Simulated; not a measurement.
Computed results, one entry a study.

**The perfect Ag wire along [110], 8 atoms a period**

The cell holds 8 atoms: 8 Ag. Its edges and angles: a = 10.950 Å, b = 12.669 Å, c = 2.820 Å, α = 90.0°, β = 90.0°, γ = 90.0°. Vacuum lies along a and b. The structure's axis is c.

- method: DFT PBE, plane waves, PAW; relaxation of a wire's period; PAW set soft_1 (and 1 further level or step)
- program: unnamed code
- settings of one run: cutoff 420 eV, 1×1×28 k-mesh, Fermi-Dirac occupations, smearing width 0.05 eV, PAW set soft 1
- cost: 2 runs, 76 s in all on 4 threads of Arm Neoverse V2, shared host (the runs of this entry)
- notes: Values taken over the cell’s volume include its vacuum.
- cell length, PBE: 2.820 Å
- ballistic conductance by band crossings, a lower bound, PBE: 6 G₀

Under PBE the cell's length is 2.82 Å, and the bands cross the Fermi level 6 times between Γ and Z, which gives a perfect wire at least 6 G₀ (opposite crossings within one step of the path cancel in such a count).

[Hosts, paths, dates, database ids (printed as entryN), source tags and the programs' standing remarks are cut or masked in the printed files.]
